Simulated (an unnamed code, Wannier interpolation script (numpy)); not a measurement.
# 2H ReSe2 monolayer: intrinsic Hall effects, part 2 of 2

How large a transverse current does the Berry curvature of 2H ReSe2 monolayer drive, and how does it follow the filling?

unnamed code; PBE with U = 0.75 eV on Re, plane waves, spinors with spin–orbit coupling; Wannier interpolation.

So far. Step 5 (Topological invariants): The lowest 47 bands and the next ones touch, or come too close for this mesh to tell, so no index of the whole zone is read. Step 6 (Wannier functions): The run wrote the overlaps, projections and energies for the next step.

## (7) Sums over the zone

Level of this step: Wannier interpolation of PBE+U plane-wave DFT on spinors with spin-orbit coupling, norm-conserving fully relativistic potentials; rigid bands, intrinsic parts; majority spin along the axis (Wannier interpolation script (numpy)).

Now the model is summed over the zone. Several meshes show the convergence; the finer ones use the symmetry of the state to skip equivalent points.

A script picks the subspace from the projections, lowers the spread by a short descent, and takes spin and orbital operators from the orthonormalised projections. Pairs of states closer than 0.02 eV are damped in the spin and orbital sums (the key broadening serves the optics alone). Meshes are rounded to multiples of the Wannier mesh, and the results are averaged over the point group, which imposes its zeros and equalities. The tops of the windows are set anew from the energies on the Wannier mesh. The cell holds 16.5 Å along the normal, vacuum included. Logs give S/cm of that cell; tables and results give the sheet's conductance, and components with a current or field along the normal have no meaning. The axis is that of the majority spin, which the programs print as a positive magnetization.

Input file berry.in:

```
seed = w
model = projections
fermi_energy = 2.72317
temperature = 100
threads = 4
electrons = 19
moments = 0.000 -0.000 0.162  -0.000 -0.000 0.004  0.000 0.000 0.004
meshes = 55 55 1  120 120 1  175 175 1
reduce_mesh = true
outer_window = -13.37 12.53
frozen_window = -13.37 5.34
subspace_iterations = 15
spread_steps = 150
start = atomic
broadening = 0.1
plane = -0.5 -0.5 -0.0  1 0 0  0 1 0
plane_points = 61
node_window = 0.2
node_mesh = 14
tight_binding_limit = true
bands_file = bands.tsv
path = 0 0 0  0.5 -0 -0  0.33333333 0.33333333 -0  0 0 0
check_window = 1.5
```

Launch:

```bash
$ python berry.py berry.in
```

Output:

```text
Wannier interpolation of Berry-phase quantities

 bands 76, functions 28, k-points 25 (5 5 1), neighbours 8
 states in the outer window: 44 to 47; frozen: 25 to 26
 subspace: Omega_I = 39.3810 A^2 after 15 iterations; least singular value of the projections 3.77e-01; spread descent 150 steps; share on the trial orbitals 0.9846
 total spread 47.0127 A^2
   n      centre (A)                     spread (A^2)
   1   -0.0012    0.0652    8.2551     3.2669
   2   -0.0024    0.0675    8.2550     3.2533
   3   -0.0001   -0.0023    8.2549     1.4908
   4   -0.0014   -0.0027    8.2551     1.5205
   5    0.0002   -0.0030    8.2551     1.6084
   6    0.0008   -0.0035    8.2550     1.6254
[...]
sums are averaged over 12 operations of the point group (6 with time reversal)
 Fermi level of the model for 19 electrons at 100 K: 2.7301 eV (+7 meV from the typed one)

 bands on the path within 1.5 eV of the Fermi level: miss against the run's own, r.m.s. 19.0 meV, largest 107 meV (479 levels)
 model ready after 5 s

 anomalous Hall conductivity at the Fermi level (S/cm)
   mesh            T = 0: yz          zx          xy    |  T: yz          zx          xy       seconds   points summed
   55   55    1          0.0         0.0       267.9  |         0.0         0.0       274.6       1.4      3025
  120  120    1          0.0         0.0       247.9  |         0.0         0.0       253.0       1.2      2725
  175  175    1          0.0         0.0       260.4  |         0.0         0.0       261.1       2.3      5550
 mesh 55 55 1: spin Hall z:xy x:yz y:zx    -101.1      -4.8      -5.7; orbital     641.3      57.6     428.3; Nernst   0.000   0.000   0.230
 mesh 120 120 1: spin Hall z:xy x:yz y:zx     -92.8      -4.9      -5.7; orbital     637.8      57.8     424.7; Nernst   0.000   0.000   0.065
 mesh 175 175 1: spin Hall z:xy x:yz y:zx     -93.2      -4.9      -5.7; orbital     637.4      57.8     424.6; Nernst   0.000   0.000   0.347
 without the off-diagonal position elements, mesh 120 120 1, at T:         0.0         0.0       247.5
 largest part removed by the averaging on the shifted mesh 55 55 1 (noise of model and mesh): ahc 0, shc 16, ohc 41

 at the Fermi level, T = 100 K: states below 19.000, density of states 2.790 /eV a cell
 anomalous Nernst conductivity yz zx xy (A/(m K)):     0.000     0.000     0.347
 plasma energies xx yy zz (eV):    1.809    1.809    0.000
 spin moment of the model (muB):    0.000    0.000    0.252
 orbital moment about the atoms (muB):   0.0000   0.0000  -0.0997
 spin Hall conductivity ((hbar/e) S/cm); rows current, columns field
   x         0.0        0.0        0.0
             0.0        0.0       -4.9
             0.0        5.7        0.0
   y         0.0        0.0        4.9
             0.0        0.0        0.0
            -5.7        0.0        0.0
   z         0.0      -93.2        0.0
            93.2        0.0        0.0
             0.0        0.0        0.0
 orbital (atom-centred) Hall conductivity ((hbar/e) S/cm); rows current, columns field
   x         0.0        0.0        0.0
             0.0        0.0       57.8
             0.0     -424.6        0.0
   y         0.0        0.0      -57.8
             0.0        0.0        0.0
           424.6        0.0        0.0
   z         0.0      637.4        0.0
          -637.4        0.0        0.0
             0.0        0.0        0.0
[...]
curvature map on 61 x 61 points: largest |Omega| x y z (A^2)        2.5        0.7      258.8

 touching points of neighbouring bands within 0.2 eV: 0 found (1 s; the search isn't exhaustive)
    k (fractional)              lower band  E-EF (eV)  Chern number

 done after 13 s
```

Elapsed: 13 s, on 4 threads of Arm Neoverse V1, shared host; peak memory 0.15 GiB; 30 s of CPU time.

The model follows the run's bands within 1.5 eV of the Fermi energy to 19 meV r.m.s. and 107 meV at worst, inside the 50 and 400 meV that were set as limits.

Wannier model against the run's bands. The electronic bands at the labelled points (eV, zero at the Fermi level of the self-consistent run; # counts the bands kept):

| point | #10 | #11 | #12 | #13 | #14 | #15 | #16 | #17 |
| --- | --- | --- | --- | --- | --- | --- | --- | --- |
| Γ | -2.90 | -1.67 | -1.54 | 0.92 | 0.96 | 1.21 | 1.22 | 1.44 |
| 0.47 of the way | -2.60 | -2.38 | -2.25 | 0.27 | 0.37 | 0.67 | 0.80 | 0.93 |
| M | -2.79 | -2.41 | -2.29 | -0.34 | -0.12 | 0.28 | 0.48 | 2.07 |
| 0.53 of the way | -3.17 | -2.25 | -1.94 | -0.46 | -0.39 | 0.38 | 1.21 | 1.74 |
| K | -3.44 | -2.04 | -1.53 | -1.07 | -0.90 | 0.76 | 1.44 | 1.64 |
| 0.53 of the way | -2.42 | -2.36 | -2.33 | -0.01 | 0.40 | 0.42 | 0.51 | 0.76 |
| Γ | -2.90 | -1.67 | -1.54 | 0.92 | 0.96 | 1.21 | 1.22 | 1.44 |

The same for DFT:

| point | #10 | #11 | #12 | #13 | #14 | #15 | #16 | #17 |
| --- | --- | --- | --- | --- | --- | --- | --- | --- |
| Γ | -2.90 | -1.67 | -1.54 | 0.92 | 0.96 | 1.21 | 1.22 | 1.44 |
| M | -2.75 | -2.40 | -2.31 | -0.35 | -0.12 | 0.26 | 0.47 | 2.10 |
| K | -3.39 | -2.01 | -1.51 | -1.05 | -0.89 | 0.86 | 1.42 | 1.71 |
| Γ | -2.90 | -1.67 | -1.54 | 0.92 | 0.96 | 1.21 | 1.22 | 1.44 |

On the meshes from coarse to fine the Hall conductance at 100 K reads 1.170, 1.078 and 1.113 e²/h. The last step changes it by about 3 %.

On the meshes from coarse to fine the spin Hall component z:xy at 100 K reads -0.431, -0.395 and -0.397 (hbar/e) e²/h. The last step changes it by under 1 %, so at the Fermi energy the sum has settled for this model.

T = 100 K, mesh [175, 175, 1]. Table of anomalous Hall conductivity, xy by shift of the Fermi energy, zero at the neutral filling:

| shift of the Fermi energy (eV) | anomalous Hall conductivity, xy (e²/h) |
| --- | --- |
| -1.50 | -0.18 |
| -1.40 | -0.058 |
| -1.35 | -0.023 |
| -1.25 | -0.022 |
| -1.20 | -0.022 |
| -1.10 | -0.029 |
| -1.00 | 0.037 |
| -0.95 | 0.065 |
| -0.85 | 0.096 |
| -0.75 | 0.049 |
| -0.70 | 0.033 |
| -0.60 | -0.004 |
| -0.55 | -0.017 |
| -0.45 | -0.075 |
| -0.35 | -0.18 |
| -0.30 | -0.211 |
| -0.20 | -0.153 |
| -0.10 | 0.762 |
| -0.05 | 1.05 |
| 0.00 | 1.11 |
| 0.05 | 0.494 |
| 0.10 | -0.298 |
| 0.20 | -1.24 |
| 0.30 | -0.418 |
| 0.35 | -0.112 |
| 0.45 | 0.467 |
| 0.55 | 0.398 |
| 0.60 | 0.179 |
| 0.70 | -0.029 |
| 0.75 | -0.055 |
| 0.85 | 1.77 |
| 0.95 | 0.383 |
| 1.00 | 0.258 |
| 1.10 | 0.226 |
| 1.20 | 0.189 |
| 1.25 | -0.009 |
| 1.35 | -0.052 |
| 1.40 | 0.442 |
| 1.50 | 1.37 |

T = 100 K, mesh [175, 175, 1]. Spin Hall conductivity, z:xy against shift of the Fermi energy, zero at the neutral filling:

| shift of the Fermi energy (eV) | spin Hall conductivity, z:xy ((hbar/e) e²/h) |
| --- | --- |
| -1.50 | -0.064 |
| -1.40 | -0.004 |
| -1.30 | 0.014 |
| -1.20 | 0.014 |
| -1.10 | 0.017 |
| -1.00 | -0.017 |
| -0.90 | -0.038 |
| -0.80 | -0.063 |
| -0.65 | -0.084 |
| -0.55 | -0.076 |
| -0.45 | -0.046 |
| -0.35 | 0.018 |
| -0.25 | 0.072 |
| -0.15 | 0.036 |
| -0.05 | -0.424 |
| 0.00 | -0.397 |
| 0.05 | -0.208 |
| 0.15 | -0.413 |
| 0.25 | -0.177 |
| 0.35 | 0.448 |
| 0.45 | 0.64 |
| 0.55 | 0.477 |
| 0.65 | 0.37 |
| 0.80 | 0.493 |
| 0.90 | 0.343 |
| 1.00 | 0.808 |
| 1.10 | 0.877 |
| 1.20 | 0.598 |
| 1.30 | 0.589 |
| 1.40 | 0.862 |
| 1.50 | 0.691 |

Sign(Ω) log10(1 + |Ω|/Å²), Ω along z of the filled states over k along [1.0, 0.0, 0.0] and k along [0.0, 1.0, 0.0].

Ten even steps from '0' (-2.01) to '9' (0.90), each cell a mean:
```
699988888888998530134454431024
358998888888998630134555543201
135777655556788752134556655431
236766655444567886334556665543
478887665544556788864456666554
699999776544456779988655555555
699999887655456788999974445555
379999988765556788999997433333
148999898877666788999998631001
236888888887766778888888863211
556777777777766677777777765544
888876666556666666666666656888
999987555555566776655555667889
888998655444556777655444555888
899998864444556788775544444788
888888887545556788887655544687
887778888865566788988766554787
887777788888666789999877666888
898777778988877789999998767898
899887778998887788899998877899
989988888998997555688988754589
899988888888998532234554322347
```
Columns: k along [1.0, 0.0, 0.0] from -0.5 to 0.5; rows upwards: k along [0.0, 1.0, 0.0] from -0.5 to 0.5.

## (8) A check by hand

The log gives 261.1 S/cm for a cell 16.51 Å high. A sheet's conductance is that value times the height: 261.1 S/cm × 16.51×10⁻⁸ cm = 4.310×10⁻⁵ S. One quantum is e²/h = 3.874×10⁻⁵ S, so the sheet carries 1.113 e²/h, whatever the vacuum.

## (9) Results

| Property | Result |
| --- | --- |
| state | ferromagnetic |
| anomalous Hall conductivity at 100 K, σ_xy | 1.113 e²/h |
| anomalous Nernst conductivity at 100 K | 0.57 nA/K, in doubt |
| spin Hall conductivity z:xy (spin:current,field) at 100 K | -0.397 (hbar/e) e²/h |
| Wannier functions | 28, miss along the path 19 meV r.m.s. near the Fermi energy |

**Reading.** At 100 K the intrinsic Hall conductivity of the sheet is 1.11 e²/h. The spin Hall conductivity z:xy is -0.397 (hbar/e) e²/h. In doubt: the Nernst value (not converged in the mesh; not checked against a second model). A shift of the Fermi energy by ±0.1 eV moves the largest component between -0.298 and 1.11 e²/h, so doping, disorder or another functional can change it much. Leaving out the off-diagonal position elements (the tight-binding limit) moves the Hall vector by 2.1 %. The curvature is concentrated in small spots (up to 259 Å² on the map), which is why the sums need dense meshes. In the results only the spin Hall component with the spin along the moments is given; where spin–orbit splittings are small, it also hangs on the damping of close pairs (0.02 eV here). Only the intrinsic part is computed; wherever there are carriers, scattering adds side-jump and skew parts of either sign. The moments ended far under the typed ones, so the state and its Hall response may hang strongly on the settings.

[Logs and program files are shortened in this print: banners, set-up blocks, solver, clock and traceback lines can be left out without a mark of their own.]

[Logs are printed without paths, hosts, clocks, repeated set-up lines and the standing remarks that a program may print on its own settings, such as how far it seeks lower states.]

[Hosts, paths, dates, database ids (printed as entryN), source tags and the programs' standing remarks are cut or masked in the printed files.]

[Where a cell is said to come from a database of computed structures, the database is the Materials Project.]

[Lattice constants of own cells that a recipe calls measured were typed without a cited source.]
